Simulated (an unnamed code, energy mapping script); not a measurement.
# Spin model of EuZn2Sb2 from collinear orders

Wanted: the magnetic order of EuZn2Sb2, its couplings and an estimate of its ordering temperature, by LDA+U (1.98 eV).

Calculated with the unnamed code; LDA with U = 1.98 eV on Eu f, ortho-atomic projectors; plane waves, U on orthogonalised atomic orbitals unless named otherwise, collinear spin, no spin–orbit coupling.

### 1. The starting structure

The structure is trigonal, space group P-3m1 (No. 164). Conventional cell: a = 4.511 Å, b = 4.511 Å, c = 7.523 Å, α = 90.00°, β = 90.00°, γ = 120.00°. Eu has 6 Sb at 3.29 Å nearest. Nearest to Zn lie 4 Sb at 2.70 to 2.79 Å. Nearest to Sb lie 4 Zn at 2.70 to 2.79 Å and 3 Eu at 3.29 Å. Farther neighbours are not listed.

The cell comes from a database of computed structures, and need not be the one that the compound takes in experiment.

The U corrects the self-interaction that lets semilocal functionals spread d and f electrons too far. Its value here is typed, not computed.

### 2. Which atoms carry moments

One run in the crystal's own cell, under LDA with U = 4.8 eV on Eu f, ortho-atomic projectors, shows which elements keep a moment. Transition or f elements with 0.3 μB or more enter the spin model; moments induced on other atoms do not.

The input, input.yaml:

```yaml
crystal:
  lattice:
    - [4.510865259, 0.0, 0.0]
    - [-2.25543263, 3.906523907, 0.0]
    - [0.0, 0.0, 7.52254615]
  atoms:
    - { symbol: Eu, position: [0.0, 0.0, 0.0], spin: 7.0 }
    - { symbol: Zn, position: [0.666666667, 0.333333333, 0.36150299] }
    - { symbol: Zn, position: [0.333333333, 0.666666667, 0.63849701] }
    - { symbol: Sb, position: [0.666666667, 0.333333333, 0.73257433] }
    - { symbol: Sb, position: [0.333333333, 0.666666667, 0.26742567] }
magnetization:
  spin_polarized: true
kpoints:
  mp_grid: { grid: [8, 8, 4] }
hamiltonian:
  xc: lda
  hubbard:
    sites: [{ species: Eu, l: f, u_eff: 4.8 }]
    projectors: ortho-atomic
scf:
  occupations: { method: fermi_dirac, width: 0.1 }
output:
  eigenvalues: true
```

The run is started by

```console
> dft run input.yaml --threads 4 --pin off --max-ram 8192MiB --backend cpu --events-out ev --progress --plain --runs-dir out
```

Numbers of over 12 decimals in the logs are rounded to 6 here.

Output:

```text
Engine: dft, x86_64-unknown-linux-gnu
Pseudopotentials: kind: paw
Pseudopotential: Eu, paw, valence charge 17, recommended cutoff 420 eV (normal), Eu.paw
Pseudopotential: Zn, paw, valence charge 12, recommended cutoff 420 eV (normal), Zn.paw
Pseudopotential: Sb, paw, valence charge 15, recommended cutoff 420 eV (normal), Sb.paw
Functional definition: SPW92
  exchange = slater_x
  correlation = pw_c
Crystal: 5 atoms, lattice volume = 132.561 Å³
Basis set: ecut = 420 eV, 2575 PW (Γ)
Bands: 49, of which v1, the nominal top of the filled ones, is band 36 counted from 1 (35 counted from 0)
Symmetry: 12 space group operations
Space group: P-3m1 (ITA 164), of the structure as read, at distance tolerance 5.1e-5 Å
Magnetic group: BNS 164.85 (UNI 1315), of the structure as read, at distance tolerance 5.1e-5 Å
k-points: 35 of 256
Non-local potential: Eu, projectors of the file, l = 0: 3, l = 1: 2, l = 2: 2, l = 3: 3
Non-local potential: Zn, projectors of the file, l = 0: 2, l = 1: 2, l = 2: 3, l = 3: 1
Non-local potential: Sb, projectors of the file, l = 0: 2, l = 1: 2, l = 2: 2, l = 3: 2
PAW form: soft (Blöchl's): semilocal exchange-correlation on the pseudo side does not see the compensation charge
PAW frozen core: Eu, regenerated for the run's functional, and the local potential with it (the file was generated under x = pbe(κ = 0.804, μ = 0.219515), c = pbe(β = 0.066725))
PAW frozen core: Zn, regenerated for the run's functional, and the local potential with it (the file was generated under x = pbe(κ = 0.804, μ = 0.219515), c = pbe(β = 0.066725))
PAW frozen core: Sb, regenerated for the run's functional, and the local potential with it (the file was generated under x = pbe(κ = 0.804, μ = 0.219515), c = pbe(β = 0.066725))
PAW one-centre angular grid: Eu, 590 points (default); XC on 64 Gauss nodes
PAW one-centre angular grid: Zn, 590 points (default); XC on 64 Gauss nodes
PAW one-centre angular grid: Sb, 590 points (default); XC on 64 Gauss nodes
Initial density: superposition of atomic densities (chi_scale 0.1, normalization cell, long waves kept (reshape's long-wave potential 0.08 eV rms))
Initial wavefunctions: pseudopotential atomic-orbital guess
Functional: x = slater, c = lda
SCF iter   1: F=—  HF=-27730.600711 eV  |F-HF|=—  |Δ(HF+E_count)|=         —  Δρ=3.84e-2 (↑3.84e-2 ↓2.28e-2)  dr2=2.90e0  dr2_m=5.58e-1  M=6.963 μB ∫|m|=7.119 μB  β_m=0.30  ethr=3.10e-3  ⟨swp⟩=6.6  Hψ=15181  notcnv=0  defer=22
preconditioner: auto → Kerker (q_TF=auto, 2.459 Å⁻¹)  [metal: Δε(μ)=0.073 eV  Ē_g=11.081 eV  σ=0.100 eV  W_gap=0.18  n_scr=34 (ndim 8)  ℏωp=22.6 eV  f_vac=0.016  D(μ)=0.53/eV (n_scr^D=2)]
[...]
SCF iter   5: F=—  HF=-27731.843623 eV  |F-HF|=—  |Δ(HF+E_count)|=   7.37e-5  Δρ=4.07e-5 (↑4.07e-5 ↓3.58e-5)  dr2=1.73e-5  dr2_m=9.50e-8  M=6.996 μB ∫|m|=7.170 μB  β_m=0.77  ethr=3.00e-7  ⟨swp⟩=2.0  Hψ=3919  notcnv=0
SCF iter   6: F=—  HF=-27731.843623 eV  |F-HF|=—  |Δ(HF+E_count)|=   7.30e-7  Δρ=4.53e-5 (↑4.53e-5 ↓4.37e-5)  dr2=9.58e-6  dr2_m=1.24e-8  M=6.996 μB ∫|m|=7.170 μB  β_m=0.61  ethr=2.43e-8  ⟨swp⟩=2.0  Hψ=4772  notcnv=0
SCF iter   7: F=—  HF=-27731.843619 eV  |F-HF|=—  |Δ(HF+E_count)|=   4.91e-6  Δρ=1.16e-5 (↑1.16e-5 ↓9.63e-6)  dr2=1.25e-6  dr2_m=3.69e-8  M=6.996 μB ∫|m|=7.170 μB  β_m=0.81  ethr=1.35e-8  ⟨swp⟩=2.0  Hψ=4733  notcnv=0
SCF iter   8: F=—  HF=-27731.843619 eV  |F-HF|=—  |Δ(HF+E_count)|=   4.29e-8  Δρ=8.07e-6 (↑8.07e-6 ↓5.14e-6)  dr2=4.81e-7  dr2_m=1.24e-8  M=6.996 μB ∫|m|=7.170 μB  β_m=0.90  ethr=1.76e-9  ⟨swp⟩=1.8  Hψ=4306  notcnv=0
SCF iter   9: F=-27731.843619 eV  HF=-27731.843619 eV  |F-HF|=5.19e-9  |Δ(HF+E_count)|=   1.88e-8  Δρ=2.93e-6 (↑2.93e-6 ↓1.68e-6)  dr2=3.08e-8  dr2_m=2.24e-9  M=6.996 μB ∫|m|=7.170 μB  ethr=1.41e-10  ⟨swp⟩=4.0  Hψ=11607  notcnv=0
SCF 1 converged in 9 iterations: F = -27731.843619 eV  dr2 = 3.08e-8
[...]
SCF converged after 18 iterations (9 of them in the search for the orbital order of the open f shells)
Magnetization: 6.9958 μB (38.9979 up, 32.0021 down)
Absolute magnetization: 7.1719 μB (∫|ρ↑−ρ↓|, with the PAW one-centre terms)
Spin contamination: 0.0330 ħ² per cell (⟨S²⟩ above its minimum at these occupations)
Per-site moments (μB) at R_I (Å): [(6.927601, 1.357474), (-0.00710775, 1.113252), (-0.00710775, 1.113252), (-0.019725, 1.113252), (-0.019725, 1.113252)]
Free energy (F): -27731.843619 eV
Harris-Foulkes:  -27731.843619 eV  (|F-HF|=5.19e-9)
Internal energy: -27731.828748 eV  (E = F + TS)
E sigma→0 (E₀):  -27731.836183 eV
Entropy (-TS):   -0.014870 eV (-2.974 meV/atom)
Fermi energy:    9.306489 eV
--- Per-component energies (eV) ---
  E_band       = -327.912701
  E_kinetic    = 1030.837887
  E_local      = -8888.213744  (includes V_loc(G=0)·N_el)
  E_nonlocal   = 2454.289141
  E_hartree    = 3808.690127
  E_xc         = -721.227155
  E_vxc        = -502.725646  (∫ρ·V_xc dr)
  E_hubbard    = 0.133082  (on-site DFT+U / exact-exchange correction)
  E_vhub       = -16.445290  (the Hubbard potential's part of the band-sum identity)
  E_paw        = -18560.512174  (= ΣΔE_a)
  E_vpaw       = -2023.034160  (= ΣTr[D̂ρ^β])
  E_aug_tail   = -0.000719  (compensation charges beyond the density's cutoff)
  E_ewald      = -6861.192012
  E_core_change = 5.366818  (= ΣΔE_core)
  E_smearing   = -0.014870  (= −TS)
  E_closure    = -0.000000  (closes the sum)
  Σ components = -27731.843619   (vs F -27731.843619, Δ=0.00e0)
--- Band table (eV; the first three rows and the last of 70) ---
  k-point 0 ↑: bands = [... 32 lower, 7.7237, 7.7835, 7.8660, 7.8660, 8.9277, 9.6076, 9.6076, 9.7820, ... 9 higher]
  k-point 1 ↑: bands = [... 32 lower, 7.7245, 7.7835, 8.0636, 8.0636, 8.4183, 8.9479, 9.2190, 9.2190, ... 9 higher]
  k-point 2 ↑: bands = [... 32 lower, 7.7259, 7.7835, 7.8277, 8.3936, 8.3936, 8.7415, 8.7415, 8.9213, ... 9 higher]
  k-point 34 ↓: bands = [... 32 lower, 10.7810, 11.0182, 12.5045, 12.9531, 13.3391, 13.8732, 14.2750, 14.4703, ... 9 higher]
Occupation matrices written to <dir>
```

Wall time 29 s (4 threads of Intel Xeon at 2.70GHz, shared host); peak memory 0.75 GiB.

In the SCF lines HF is the Harris–Foulkes energy and dr2 the Hartree energy of the density residual, in eV; the loop may stop once dr2 is under the threshold and the program's other checks hold. Hψ counts applications of the Hamiltonian.

Spin moment in the sphere by atom:

```csv
atom,spin moment in the sphere (μB)
Eu1,6.93
Zn2,-0.01
Zn3,-0.01
Sb4,-0.02
Sb5,-0.02
```

The run ends ferromagnetic; Eu carries the moments.

### 3. Seed run in the crystal's own cell

A corrected shell can settle in several orbital fillings. One parallel run, with an occupation width a fifth wider than the orders use, therefore is to supply the occupation matrices. All orders start from them.

input.yaml, the sections that differ from step 2:

```yaml
kpoints:
  mp_grid: { grid: [7, 7, 4] }
hamiltonian:
  xc: lda
  hubbard:
    sites: [{ species: Eu, l: f, u_eff: 1.98 }]
    projectors: ortho-atomic
scf:
  occupations: { method: fermi_dirac, width: 0.12 }
# crystal, magnetization, output: as in step 2
```

Output:

```text
[...]
Crystal: 5 atoms, lattice volume = 132.561 Å³
Basis set: ecut = 420 eV, 2575 PW (Γ)
Bands: 47, of which v1, the nominal top of the filled ones, is band 36 counted from 1 (35 counted from 0)
Symmetry: 12 space group operations
[...]
k-points: 28 of 196
[...]
Starting moments: Σ|m| = 7 μB on 1 of 5 sites
[...]
SCF iter   1: F=—  HF=-27731.426051 eV  |F-HF|=—  |Δ(HF+E_count)|=         —  Δρ=1.82e-1 (↑1.82e-1 ↓1.33e-1)  dr2=7.45e0  dr2_m=2.97e1  M=7.063 μB ∫|m|=7.540 μB  β_m=1.00  ethr=3.10e-3  ⟨swp⟩=6.8  Hψ=11344  notcnv=0
[...]
SCF iter  12: F=—  HF=-27731.945945 eV  |F-HF|=—  |Δ(HF+E_count)|=   6.98e-3  Δρ=1.93e-4 (↑1.93e-4 ↓9.65e-5)  dr2=9.29e-5  dr2_m=9.64e-6  M=6.960 μB ∫|m|=7.127 μB  β_m=0.30  ethr=1.12e-6  ⟨swp⟩=2.0  Hψ=4496  notcnv=0  defer=146
[...]
spin-set hold released at iteration 12 (site moments contracting): the magnetisation degrees of freedom join the quasi-Newton model from the next iteration; the mixer history was flushed
SCF iter  13: F=—  HF=-27731.949847 eV  |F-HF|=—  |Δ(HF+E_count)|=   3.90e-3  Δρ=1.10e-4 (↑1.10e-4 ↓1.00e-4)  dr2=9.34e-5  dr2_m=5.22e-6  M=6.960 μB ∫|m|=7.128 μB  β_m=0.65  ethr=1.31e-7  ⟨swp⟩=2.0  Hψ=4327  notcnv=0  defer=146
[...]
SCF iter  20: F=-27731.953839 eV  HF=-27731.953839 eV  |F-HF|=1.90e-9  |Δ(HF+E_count)|=   8.49e-9  Δρ=1.62e-6 (↑1.62e-6 ↓8.76e-7)  dr2=7.24e-9  dr2_m=5.51e-10  M=6.959 μB ∫|m|=7.126 μB  ethr=1.41e-10  ⟨swp⟩=7.4  Hψ=8033  notcnv=0
SCF 1 converged in 20 iterations: F = -27731.953839 eV  dr2 = 7.24e-9
[...]
SCF converged after 20 iterations
Magnetization: 6.9592 μB (38.9796 up, 32.0204 down)
Absolute magnetization: 7.1282 μB (∫|ρ↑−ρ↓|, with the PAW one-centre terms)
[...]
Per-site moments (μB) at R_I (Å): [(6.871838, 1.357474), (-0.00514184, 1.113252), (-0.00514184, 1.113252), (-0.020468, 1.113252), (-0.020468, 1.113252)]
Free energy (F): -27731.953839 eV
[...]
Internal energy: -27731.904567 eV  (E = F + TS)
E sigma→0 (E₀):  -27731.929203 eV
Entropy (-TS):   -0.049272 eV (-9.854 meV/atom)
Fermi energy:    9.396922 eV
[...]
--- Band table (eV; the first three rows and the last of 56) ---
  k-point 0 ↑: bands = [... 32 lower, 8.5961, 8.6638, 8.6638, 8.7244, 9.0110, 9.7273, 9.7273, 9.8970, ... 7 higher]
  k-point 1 ↑: bands = [... 32 lower, 8.5640, 8.6653, 8.6653, 8.7244, 8.7859, 9.0784, 9.3799, 9.3799, ... 7 higher]
  k-point 2 ↑: bands = [... 32 lower, 8.5904, 8.6664, 8.6664, 8.7243, 8.7254, 8.9352, 9.0701, 9.0701, ... 7 higher]
  k-point 27 ↓: bands = [... 32 lower, 10.8153, 10.9000, 12.5860, 13.0894, 13.1236, 13.7283, 13.8543, 14.5485, ... 7 higher]
Occupation matrices written to <dir>
```

Run time: 17 s. Hardware: 4 threads; peak memory 0.73 GiB.

Read from the output:

| Property | Result |
| --- | --- |
| final state | ferromagnetic |
| electrons in the corrected shells | 6.911 e |
| largest moment | 6.872 μB |

### 4. Run 1 (parallel; cell A, 10 atoms)

Each cell gets its own parallel run on the same mesh, so that most of the mesh error cancels in the differences.

The input, input.yaml:

```yaml
crystal:
  lattice:
    - [-4.510865259, 0.0, 0.0]
    - [-1.0e-09, 7.813047814, 0.0]
    - [2.25543263, -3.906523907, -7.52254615]
  atoms:
    - { symbol: Eu, position: [0.0, 0.0, 0.0], spin: 7.0 }
    - { symbol: Eu, position: [0.5, 0.5, 0.0], spin: 7.0 }
    - { symbol: Zn, position: [0.319248504, 0.985915171, 0.63849701] }
    - { symbol: Zn, position: [0.819248505, 0.485915172, 0.63849701] }
    - { symbol: Zn, position: [0.680751495, 0.014084828, 0.36150299] }
    - { symbol: Zn, position: [0.180751495, 0.514084828, 0.36150299] }
    - { symbol: Sb, position: [0.133712834, 0.800379501, 0.26742567] }
    - { symbol: Sb, position: [0.633712835, 0.300379502, 0.26742567] }
    - { symbol: Sb, position: [0.866287165, 0.199620498, 0.73257433] }
    - { symbol: Sb, position: [0.366287165, 0.699620498, 0.73257433] }
magnetization:
  spin_polarized: true
kpoints:
  mp_grid: { grid: [6, 4, 6] }
hamiltonian:
  xc: lda
  hubbard:
    sites:
      - { species: Eu, l: f, u_eff: 1.98 }
      - { site: 0, l: f, u_eff: 1.98, starting_ns: [{ spin: up, occupation_matrix: eu1_major }, { spin: down, occupation_matrix: eu1_minor }] }
      - { site: 1, l: f, u_eff: 1.98, starting_ns: [{ spin: up, occupation_matrix: eu1_major }, { spin: down, occupation_matrix: eu1_minor }] }
    projectors: ortho-atomic
    occupation_matrices:
      eu1_major:
        matrix:
          - [0.989, 0.0, 0.0, 0.0, 0.0, 0.0, 0.004]
          - [0.0, 0.985, 0.0, 0.0, -0.005, 0.0, 0.0]
          - [0.0, 0.0, 0.985, -0.005, 0.0, 0.0, 0.0]
          - [0.0, 0.0, -0.005, 0.982, 0.0, 0.0, 0.0]
          - [0.0, -0.005, 0.0, 0.0, 0.982, 0.0, 0.0]
          - [0.0, 0.0, 0.0, 0.0, 0.0, 0.991, 0.0]
          - [0.004, 0.0, 0.0, 0.0, 0.0, 0.0, 0.984]
      eu1_minor:
        matrix:
          - [0.002, 0.0, 0.0, 0.0, 0.0, 0.0, -0.001]
          - [0.0, 0.002, 0.0, 0.0, 0.0, 0.0, 0.0]
          - [0.0, 0.0, 0.002, 0.0, 0.0, 0.0, 0.0]
          - [0.0, 0.0, 0.0, 0.003, 0.0, 0.0, 0.0]
          - [0.0, 0.0, 0.0, 0.0, 0.003, 0.0, 0.0]
          - [0.0, 0.0, 0.0, 0.0, 0.0, 0.001, 0.0]
          - [-0.001, 0.0, 0.0, 0.0, 0.0, 0.0, 0.002]
scf:
  occupations: { method: fermi_dirac, width: 0.1 }
output:
  eigenvalues: true
  write_density: true
  write_potential: true
  elf: true
  volumetric_format: npy
```

Output:

```text
[...]
Crystal: 10 atoms, lattice volume = 265.122 Å³
Basis set: ecut = 420 eV, 5163 PW (Γ)
Bands: 94, of which v1, the nominal top of the filled ones, is band 71 counted from 1 (70 counted from 0)
Symmetry: 8 space group operations
[...]
k-points: 47 of 144
[...]
Starting moments: Σ|m| = 14 μB on 2 of 10 sites
[...]
SCF iter   1: F=—  HF=-55462.875962 eV  |F-HF|=—  |Δ(HF+E_count)|=         —  Δρ=1.82e-1 (↑1.82e-1 ↓1.33e-1)  dr2=1.49e1  dr2_m=5.94e1  M=14.101 μB ∫|m|=15.083 μB  β_m=1.00  ethr=3.10e-3  ⟨swp⟩=6.4  Hψ=37636  notcnv=0
[...]
SCF iter  20: F=-55463.897921 eV  HF=-55463.897921 eV  |F-HF|=3.90e-9  |Δ(HF+E_count)|=   2.32e-8  Δρ=1.07e-6 (↑1.07e-6 ↓7.54e-7)  dr2=1.11e-8  dr2_m=4.42e-10  M=13.925 μB ∫|m|=14.268 μB  ethr=7.04e-11  ⟨swp⟩=11.6  Hψ=33681  notcnv=0
SCF 1 converged in 20 iterations: F = -55463.897921 eV  dr2 = 1.11e-8
[...]
SCF converged after 20 iterations
Magnetization: 13.9252 μB (77.9626 up, 64.0374 down)
Absolute magnetization: 14.2733 μB (∫|ρ↑−ρ↓|, with the PAW one-centre terms)
[...]
Per-site moments (μB) at R_I (Å): [(6.877801, 1.357474), (6.877801, 1.357474), (-0.00533452, 1.113252), (-0.00533452, 1.113252), (-0.00533452, 1.113252), (-0.00533452, 1.113252), (-0.021068, 1.113252), (-0.021068, 1.113252), (-0.021068, 1.113252), (-0.021068, 1.113252)]
Free energy (F): -55463.897921 eV
[...]
Internal energy: -55463.842850 eV  (E = F + TS)
E sigma→0 (E₀):  -55463.870386 eV
Entropy (-TS):   -0.055072 eV (-5.507 meV/atom)
Fermi energy:    9.393099 eV
[...]
--- Specified on-site occupations, and those of the state reported ---
  electrons in the specified blocks: 13.8260 specified, 13.8378 found
  site 0 (l=f) ↑: largest change of an orbital's occupation 0.0019; electrons 6.8980 specified, 6.9051 found; spectral distance 0.0031
[...]
site 0 (l=f) ↓: largest change of an orbital's occupation 0.0008; electrons 0.0150 specified, 0.0137 found; spectral distance 0.0011
[...]
--- Band table (eV; the first three rows and the last of 94) ---
  k-point 0 ↑: bands = [... 67 lower, 8.7037, 8.7040, 8.7238, 8.7270, 8.7413, 8.7656, 8.9915, 9.0064, ... 19 higher]
  k-point 1 ↑: bands = [... 67 lower, 8.7045, 8.7048, 8.7216, 8.7270, 8.7361, 8.7656, 8.8422, 8.9068, ... 19 higher]
  k-point 2 ↑: bands = [... 67 lower, 8.7056, 8.7060, 8.7063, 8.7271, 8.7291, 8.7656, 8.7693, 8.7746, ... 19 higher]
  k-point 46 ↓: bands = [... 67 lower, 11.0010, 11.3191, 11.5231, 11.9635, 12.8124, 13.0441, 13.5156, 13.9999, ... 19 higher]
Occupation matrices written to <dir>
```

Wall time 1.7 min (4 threads); peak memory 2.2 GiB; 6.3 min of CPU time.

Spin moment in the sphere by atom:

```csv
atom,spin moment in the sphere (μB)
Eu1,6.88
Eu2,6.88
Zn3,-0.01
Zn4,-0.01
Zn5,-0.01
Zn6,-0.01
Sb7,-0.02
Sb8,-0.02
Sb9,-0.02
Sb10,-0.02
```

The run ends ferromagnetic.

Spin density in the ac plane at fractional y = 0.000, with atoms of Eu and Zn within 0.2 Å of it.

Ten even steps from '0' (0 e/Å³) to '9' (15 e/Å³), each cell a mean:
```
62000000000015
10000000000001
00000000000000
00000000000000
00000000000000
00000000000000
00000000000000
00000000000000
00000000000000
00000000000000
00000000000000
00000000000000
00000000000000
00000000000000
00000000000000
00000000000000
00000000000000
00000000000000
00000000000000
00000000000000
00000000000000
00000000000000
32000000000001
94000000000016
```
Columns run along a (4.5 Å), rows up along c (8.8 Å). Atoms in or near the plane, at fractional coordinates: Eu at (0.00, 0.00), Zn at (0.32, 0.64), Zn at (0.68, 0.36).

ELF in the ac plane at fractional y = 0.000, with atoms of Eu and Zn within 0.2 Å of it. It is the smooth field of the valence electrons, not physical close to the nuclei.

Ten even steps from '0' (0.00) to '9' (0.77), each cell a mean:
```
48941011003995
99610121003799
64101222101467
11012332110112
11223333221111
43322222334444
54221122345666
53200002356666
43100012356666
42200022456665
32222222345554
22222222333333
33444332222222
45565432211122
56666532000023
66666521000123
66666422001234
55554422222234
22222333223322
11101123332110
44310012221012
99841012210158
79962011101599
06972011102894
```
Columns run along a (4.5 Å), rows up along c (8.8 Å). Atoms in or near the plane, at fractional coordinates: Eu at (0.00, 0.00), Zn at (0.32, 0.64), Zn at (0.68, 0.36).

[end of part 1 of 3]

[Logs and program files are shortened in this print: banners, set-up blocks, solver, clock and traceback lines can be left out without a mark of their own.]

[Logs are printed without paths, hosts, clocks, repeated set-up lines and the standing remarks that a program may print on its own settings, such as how far it seeks lower states.]

[Hosts, paths, dates, database ids (printed as entryN), source tags and the programs' standing remarks are cut or masked in the printed files.]

[Where a cell is said to come from a database of computed structures, the database is the Materials Project.]
